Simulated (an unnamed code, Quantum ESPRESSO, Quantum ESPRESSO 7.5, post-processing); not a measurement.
# Charging Be(0001), 4 layers, one monolayer of F on fcc sites

Wanted: the capacitance of Be(0001), 4 layers, one monolayer of F on fcc sites by the effective screening medium.

Main program and level: Quantum ESPRESSO 7.5; plane-wave DFT, PBE, GBRV ultrasoft pseudopotentials (geometry by the unnamed code with PAW datasets; geometry under PBE).

Most raw output is cut from this account.

### Step 1. The starting structure

The cell holds 5 atoms: 4 Be and 1 F. Cell: a = 2.290 Å, b = 2.290 Å, c = 23.383 Å, α = 90.0°, β = 90.0°, γ = 60.0°. It derives from Be. Vacuum lies along c.

This run has no spin polarisation although its electron count is odd. A spin-polarised state was not tried and may lie lower.

### Step 2. Geometry from the unnamed code

A relaxation in the unnamed code fixes the structure of this slab for the runs on it.

input.yaml reads:

```yaml
crystal:
  lattice:
    - [2.29, 0.0, 0.0]
    - [1.145, 1.9831981747, 0.0]
    - [0.0, 0.0, 23.382645]
  atoms:
    - { symbol: Be, position: [0.6666666667, 0.6666666667, 0.333580739] }
    - { symbol: Be, position: [0.0, 0.0, 0.4103135039] }
    - { symbol: Be, position: [0.6666666667, 0.6666666667, 0.4870462687] }
    - { symbol: Be, position: [0.0, 0.0, 0.5637790336] }
    - { symbol: F, position: [0.3333333333, 0.3333333333, 0.5967085141] }
kpoints:
  mp_grid: { grid: [12, 12, 1] }
hamiltonian:
  xc: pbe
scf:
  occupations: { method: fermi_dirac, width: 0.1 }
  convergence: { dr2_threshold: 1.0e-08 }
efield:
  axis: 3
  dipole_correction: true
  ramp_position: 0.97
  ramp_width: 0.04
relax:
  f_tol: 0.01
  constraints: [{ sites: [0, 1] }]
output:
  write_potential: true
  write_density: true
  volumetric_format: npy
```

Started as:

```sh
$ dft run input.yaml --threads 2 --pin off --max-ram 4096MiB --backend cpu --events-out ev --progress --plain --runs-dir out
```

The job ended after 6.3 s (2 threads of Arm Neoverse V1, shared host; peak memory 0.31 GiB; 12 s of CPU time).

The steps of the relaxation:

| step | energy less that of the first step (eV) | largest force component (eV/Å) |
| --- | --- | --- |
| 1 | 0.0000 | 4.0757 |
| 2 | -0.2799 | 2.3267 |
| 3 | -0.4150 | 0.0771 |
| 4 | -0.4151 | 0.0041 |

The atoms that moved most (Å):

| atom | dx | dy | dz | length |
| --- | --- | --- | --- | --- |
| F5 | 0.000 | 0.000 | 0.249 | 0.249 |
| Be4 | 0.000 | 0.000 | 0.043 | 0.043 |

Final coordinates:

```cif
data_structure
_symmetry_space_group_name_H-M 'P 1'
_symmetry_Int_Tables_number 1
_cell_length_a 2.2900
_cell_length_b 2.2900
_cell_length_c 23.3826
_cell_angle_alpha 90.000
_cell_angle_beta 90.000
_cell_angle_gamma 60.000
_cell_volume 106.19
loop_
_atom_site_label
_atom_site_type_symbol
_atom_site_fract_x
_atom_site_fract_y
_atom_site_fract_z
_atom_site_occupancy
Be1 Be 0.66667 0.66667 0.33358 1
Be2 Be 0.00000 0.00000 0.41031 1
Be3 Be 0.66667 0.66667 0.48713 1
Be4 Be 0.00000 0.00000 0.56562 1
F5 F 0.33333 0.33333 0.60737 1
```

The relaxation lowers the energy by 83 meV an atom. Held were the atoms numbered 1 and 2; the forces quoted are those on the free ones.

This step gave:

| Property | Result |
| --- | --- |
| free energy | -1179.2108 eV |
| energy at zero smearing | -1179.1956 eV |
| smearing term TS | 0.03043 eV |
| Fermi energy | -0.05443 eV |
| symmetry operations | 6 |
| work function of the upper face | 4.347 eV |
| work function of the lower face | 5.240 eV |
| dipole along the normal | 0.02243 e·Å |

### Step 3. Ground state: charge -0.0136 e

ESM with bc3 puts vacuum below and a metal electrode at the cell's upper end, z = c/2, which holds the counter charge and sets the zero of potential. tot_charge counts missing electrons, so a negative value adds electrons. The energies and forces that the log prints for charged cells are not used here.

Level of this step: plane-wave DFT, PBE, GBRV ultrasoft pseudopotentials (Quantum ESPRESSO 7.5).

q0.in reads:

```
&control
  prefix = 'q0'
  outdir = './out'
  pseudo_dir = './pseudo'
  calculation = 'scf'
  tprnfor = .true.
/
&system
  ibrav = 0
  nat = 5
  ntyp = 2
  ecutwfc = 40
  ecutrho = 200
  occupations = 'smearing'
  smearing = 'mv'
  degauss = 0.02
  assume_isolated = 'esm'
  esm_bc = 'bc3'
  tot_charge = -0.0136
/
&electrons
  conv_thr = 1e-08
  mixing_beta = 0.4
  electron_maxstep = 120
  mixing_mode = 'local-TF'
/
ATOMIC_SPECIES
  Be  9.0122  be_pbe_v1.4.uspp.F.UPF
  F   18.9984  f_pbe_v1.4.uspp.F.UPF
CELL_PARAMETERS angstrom
  2.29000000001942 0.00000000000000 0.00000000000000
  1.14500000000971 1.98319817468318 0.00000000000000
  0.00000000000000 0.00000000000000 23.38264500000000
ATOMIC_POSITIONS crystal
  Be  0.666666666667 0.666666666667 0.017709334611
  Be  -0.000000000000 -0.000000000000 0.094442099511
  Be  0.666666666667 0.666666666667 0.171261681026
  Be  -0.000000000000 -0.000000000000 0.249746096790
  F   0.333333333333 0.333333333333 0.291494350430
K_POINTS automatic
  12 12 1 0 0 0
```

Started as:

```sh
$ OMP_NUM_THREADS=1 mpirun -n 2 pw.x -nk 2 -in q0.in > q0.out
```

Read from the output:

| Item | Value |
| --- | --- |
| Fermi energy | -1.968 eV |
| vacuum line at the lower end of the cell, over the Fermi level | 5.186 eV |
| slope of the potential above | -0.5428 eV/Å |
| vacuum line at the upper end of the cell, over the Fermi level | 1.968 eV |

Electrostatic potential energy of an electron; zero at the Fermi level. Potential energy, planar mean against z:

| z (Å) | potential energy, planar mean (eV) |
| --- | --- |
| -11.5 | 5.19 |
| -11.0 | 5.19 |
| -10.5 | 5.19 |
| -10.0 | 5.19 |
| -9.5 | 5.19 |
| -9.0 | 5.19 |
| -8.5 | 5.19 |
| -8.0 | 5.19 |
| -7.5 | 5.19 |
| -7.0 | 5.19 |
| -6.5 | 5.19 |
| -6.0 | 5.19 |
| -5.5 | 5.19 |
| -5.0 | 5.19 |
| -4.5 | 5.19 |
| -4.0 | 5.19 |
| -3.5 | 5.18 |
| -3.0 | 5.18 |
| -2.5 | 5.17 |
| -2.0 | 5.11 |
| -1.5 | 4.90 |
| -1.0 | 4.11 |
| -0.5 | 1.44 |
| 0.0 | -5.52 |
| 0.5 | -7.25 |
| 1.0 | -3.46 |
| 1.5 | -2.13 |
| 2.0 | -7.60 |
| 2.5 | -7.22 |
| 3.0 | -1.78 |
| 3.5 | -5.14 |
| 4.0 | -8.04 |
| 4.5 | -4.99 |
| 5.0 | -1.57 |
| 5.5 | -8.37 |
| 6.0 | -10.4 |
| 6.5 | -12.9 |
| 7.0 | -11.5 |
| 7.5 | 1.80 |
| 8.0 | 3.65 |
| 8.5 | 3.65 |
| 9.0 | 3.42 |
| 9.5 | 3.15 |
| 10.0 | 2.88 |
| 10.5 | 2.61 |
| 11.0 | 2.34 |
| 11.5 | 2.07 |

The run needed 27 iterations to bring the estimated error under 1e-08 Ry.

Inside the slab this potential holds the local part of the pseudopotentials, which can be repulsive at the nuclei; only its value in the vacuum has a meaning of its own.

Gauss's law asks for a slope of 180.95 q/A = -0.542 eV/Å in the gap; the run gives -0.543.

### Step 4. Ground state: charge -0.0068 e

The charge is stepped; where the run before has converged, its density is the start.

q1.in, as its differences from the input of step 3:

```diff
@@ -1,3 +1,3 @@
 &control
-  prefix = 'q0'
+  prefix = 'q1'
   outdir = './out'
@@ -18,3 +18,3 @@
   esm_bc = 'bc3'
-  tot_charge = -0.0136
+  tot_charge = -0.0068
 /
@@ -25,2 +25,3 @@
   mixing_mode = 'local-TF'
+  startingpot = 'file'
 /
```

Started as:

```sh
$ cp -r out/q0.save out/q1.save
$ OMP_NUM_THREADS=1 mpirun -n 2 pw.x -nk 2 -in q1.in > q1.out
```

Numbers from this step:

```
Fermi energy                                                   : -3.222 eV
vacuum line at the lower end of the cell, over the Fermi level : 5.188 eV
slope of the potential above                                   : -0.2714 eV/Å
vacuum line at the upper end of the cell, over the Fermi level : 3.222 eV
```

The electrode's potential over the Fermi level goes from 1.968 to 3.222 eV, the far face's from 5.186 to 5.188 eV.

### Step 5. Ground state

q2.in, as its differences from the input of step 4:

```diff
@@ -1,3 +1,3 @@
 &control
-  prefix = 'q1'
+  prefix = 'q2'
   outdir = './out'
@@ -18,3 +18,3 @@
   esm_bc = 'bc3'
-  tot_charge = -0.0068
+  tot_charge = 0.0
 /
```

Started as:

```sh
$ cp -r out/q1.save out/q2.save
$ OMP_NUM_THREADS=1 mpirun -n 2 pw.x -nk 2 -in q2.in > q2.out
```

Numbers from this step:

* Fermi energy: -4.474 eV
* vacuum line at the lower end of the cell, over the Fermi level: 5.179 eV
* slope of the potential above: -1.05e-4 eV/Å
* vacuum line at the upper end of the cell, over the Fermi level: 4.474 eV

The run needed 19 iterations to bring the estimated error under 1e-08 Ry.

The electrode's potential over the Fermi level goes from 3.222 to 4.474 eV, the far face's from 5.188 to 5.179 eV.

### Step 6. Ground state: charge 0.0068 e

q3.in, as its differences from the input of step 5:

```diff
@@ -1,3 +1,3 @@
 &control
-  prefix = 'q2'
+  prefix = 'q3'
   outdir = './out'
@@ -18,3 +18,3 @@
   esm_bc = 'bc3'
-  tot_charge = 0.0
+  tot_charge = 0.0068
 /
```

Started as:

```sh
$ cp -r out/q2.save out/q3.save
$ OMP_NUM_THREADS=1 mpirun -n 2 pw.x -nk 2 -in q3.in > q3.out
```

Read from the output:

| Property | Result |
| --- | --- |
| Fermi energy | -5.732 eV |
| vacuum line at the lower end of the cell, over the Fermi level | 5.180 eV |
| slope of the potential above | 0.2712 eV/Å |
| vacuum line at the upper end of the cell, over the Fermi level | 5.733 eV |

The electrode's potential over the Fermi level goes from 4.474 to 5.733 eV, the far face's from 5.179 to 5.180 eV.

### Step 7. SCF with pw.x: charge 0.0136 e

q4.in, as its differences from the input of step 6:

```diff
@@ -1,3 +1,3 @@
 &control
-  prefix = 'q3'
+  prefix = 'q4'
   outdir = './out'
@@ -18,3 +18,3 @@
   esm_bc = 'bc3'
-  tot_charge = 0.0068
+  tot_charge = 0.0136
 /
```

Started as:

```sh
$ cp -r out/q3.save out/q4.save
$ OMP_NUM_THREADS=1 mpirun -n 2 pw.x -nk 2 -in q4.in > q4.out
```

Numbers from this step:

* Fermi energy: -6.989 eV
* vacuum line at the lower end of the cell, over the Fermi level: 5.177 eV
* slope of the potential above: 0.5426 eV/Å
* vacuum line at the upper end of the cell, over the Fermi level: 6.989 eV

The electrode's potential over the Fermi level goes from 5.733 to 6.989 eV, the far face's from 5.180 to 5.177 eV.

### Step 8. SCF with pw.x: charge 0.0272 e

q5.in, as its differences from the input of step 7:

```diff
@@ -1,3 +1,3 @@
 &control
-  prefix = 'q4'
+  prefix = 'q5'
   outdir = './out'
@@ -18,3 +18,3 @@
   esm_bc = 'bc3'
-  tot_charge = 0.0136
+  tot_charge = 0.0272
 /
```

Started as:

```sh
$ cp -r out/q4.save out/q5.save
$ OMP_NUM_THREADS=1 mpirun -n 2 pw.x -nk 2 -in q5.in > q5.out
```

Numbers from this step:

| Item | Value |
| --- | --- |
| Fermi energy | -9.512 eV |
| vacuum line at the lower end of the cell, over the Fermi level | 5.176 eV |
| slope of the potential above | 1.085 eV/Å |
| vacuum line at the upper end of the cell, over the Fermi level | 9.513 eV |

The electrode's potential over the Fermi level goes from 6.989 to 9.513 eV, the far face's from 5.177 to 5.176 eV.

Gauss's law asks for a slope of 180.95 q/A = 1.084 eV/Å in the gap; the run gives 1.085.

Each curve counts from the Fermi level of its own run.

The potential energy (potential at -0.0136 e) oscillates, so the rows of the table below give means over windows of 1.87 Å about each position, cut where the curve ends. Its maxima inside the range that stand out by 2 % of the span (Å: eV): 1.3: -1.22, 3.2: -1.56, 4.9: -1.26, 8.2: 3.72. Its minima: 0.5: -7.26, 2.2: -7.73, 4.0: -8.05, 6.8: -15.6.

The runs together. Potential energy against z; means over each step:

| z (Å) | potential at -0.0136 e (eV) | potential at -0.0068 e (eV) | potential at 0 e (eV) | potential at 0.0068 e (eV) | potential at 0.0136 e (eV) | potential at 0.0272 e (eV) |
| --- | --- | --- | --- | --- | --- | --- |
| -10.75 | 5.19 | 5.19 | 5.18 | 5.18 | 5.18 | 5.18 |
| -8.88 | 5.19 | 5.19 | 5.18 | 5.18 | 5.18 | 5.18 |
| -7.01 | 5.19 | 5.19 | 5.18 | 5.18 | 5.18 | 5.18 |
| -5.14 | 5.19 | 5.19 | 5.18 | 5.18 | 5.18 | 5.18 |
| -3.27 | 5.18 | 5.18 | 5.17 | 5.17 | 5.17 | 5.17 |
| -1.40 | 4.34 | 4.34 | 4.33 | 4.34 | 4.33 | 4.33 |
| 0.47 | -4.35 | -4.35 | -4.35 | -4.35 | -4.35 | -4.35 |
| 2.34 | -4.97 | -4.96 | -4.97 | -4.97 | -4.97 | -4.97 |
| 4.21 | -5.12 | -5.12 | -5.13 | -5.13 | -5.14 | -5.15 |
| 6.08 | -10.5 | -10.5 | -10.5 | -10.4 | -10.4 | -10.3 |
| 7.95 | 1.55 | 1.83 | 2.10 | 2.37 | 2.64 | 3.19 |
| 9.82 | 2.98 | 3.73 | 4.47 | 5.22 | 5.97 | 7.48 |

### Step 9. Potential against charge, and the capacitance

Numbers from this step:

```
mean capacitance (straight-line fit) : 1.908 μF/cm²
effective gap ε₀/C                   : 4.641 Å
```

Electrode's potential less the Fermi level against charge of the slab:

| charge of the slab (1e13 e/cm²) | electrode's potential less the Fermi level (eV) |
| --- | --- |
| -2.99 | 1.97 |
| -1.50 | 3.22 |
| 0.00 | 4.47 |
| 1.50 | 5.73 |
| 2.99 | 6.99 |
| 5.99 | 9.51 |

The differential capacitance by charge of the slab:

| charge of the slab (1e13 e/cm²) | differential capacitance (μF/cm²) |
| --- | --- |
| -2.25 | 1.91 |
| -0.75 | 1.91 |
| 0.75 | 1.91 |
| 2.25 | 1.91 |
| 4.49 | 1.90 |

### Step 10. Self-consistent run: constant Fermi level -4.5 eV

GC-SCF turns the question round: the Fermi level is set (gcscf_mu, against the electrode) and the charge is found.

mu0.in, as its differences from the input of step 8:

```diff
@@ -1,3 +1,3 @@
 &control
-  prefix = 'q5'
+  prefix = 'mu0'
   outdir = './out'
@@ -18,10 +18,14 @@
   esm_bc = 'bc3'
-  tot_charge = 0.0272
+  lgcscf = .true.
+  gcscf_mu = -4.5
+  gcscf_conv_thr = 0.001
 /
 &electrons
-  conv_thr = 1e-08
-  mixing_beta = 0.4
-  electron_maxstep = 120
-  mixing_mode = 'local-TF'
-  startingpot = 'file'
+  conv_thr = 1e-09
+  mixing_beta = 0.2
+  electron_maxstep = 160
+  mixing_mode = 'TF'
+  diagonalization = 'rmm-davidson'
+  diago_rmm_conv = .false.
+  diago_full_acc = .true.
 /
```

Started as:

```sh
$ OMP_NUM_THREADS=1 mpirun -n 2 pw.x -nk 2 -in mu0.in > mu0.out
```

This step gave:

- Fermi energy: -4.500 eV
- charge found by GC-SCF: 1.42e-4 e
- vacuum line at the lower end of the cell, over the Fermi level: 5.180 eV
- slope of the potential above: 0.005567 eV/Å
- vacuum line at the upper end of the cell, over the Fermi level: 4.500 eV

The potential energy, planar mean oscillates, so the rows of the table below give means over windows of 1 Å about each position, cut where the curve ends. Its maxima inside the range that stand out by 2 % of the span (Å: eV): 1.3: -1.22, 3.2: -1.57, 4.9: -1.28. Its minima: 0.5: -7.26, 2.2: -7.73, 4.0: -8.06, 6.8: -15.5.

Electrostatic potential energy of an electron; zero at the Fermi level. Table of potential energy, planar mean by z; means over each step:

| z (Å) | potential energy, planar mean (eV) |
| --- | --- |
| -11 | 5.18 |
| -10 | 5.18 |
| -9 | 5.18 |
| -8 | 5.18 |
| -7 | 5.18 |
| -6 | 5.18 |
| -5 | 5.18 |
| -4 | 5.18 |
| -3 | 5.17 |
| -2 | 5.08 |
| -1 | 3.80 |
| 0 | -4.33 |
| 1 | -3.95 |
| 2 | -6.42 |
| 3 | -3.51 |
| 4 | -7.25 |
| 5 | -3.53 |
| 6 | -10.3 |
| 7 | -8.87 |
| 8 | 3.92 |
| 9 | 4.47 |
| 10 | 4.49 |
| 11 | 4.50 |

Gauss's law asks for a slope of 180.95 q/A = 0.006 eV/Å in the gap; the run gives 0.006.

(Continued in part 2 of 2.)

[Logs are printed without paths, hosts, clocks, repeated set-up lines and the standing remarks that a program may print on its own settings, such as how far it seeks lower states.]

[Hosts, paths, dates, database ids (printed as entryN), source tags and the programs' standing remarks are cut or masked in the printed files.]

[Maps of the electrostatic potential energy from the unnamed code leave out the sawtooth potential of an applied field or a dipole correction, so their vacuum need not be flat; planar profiles and work functions include it.]
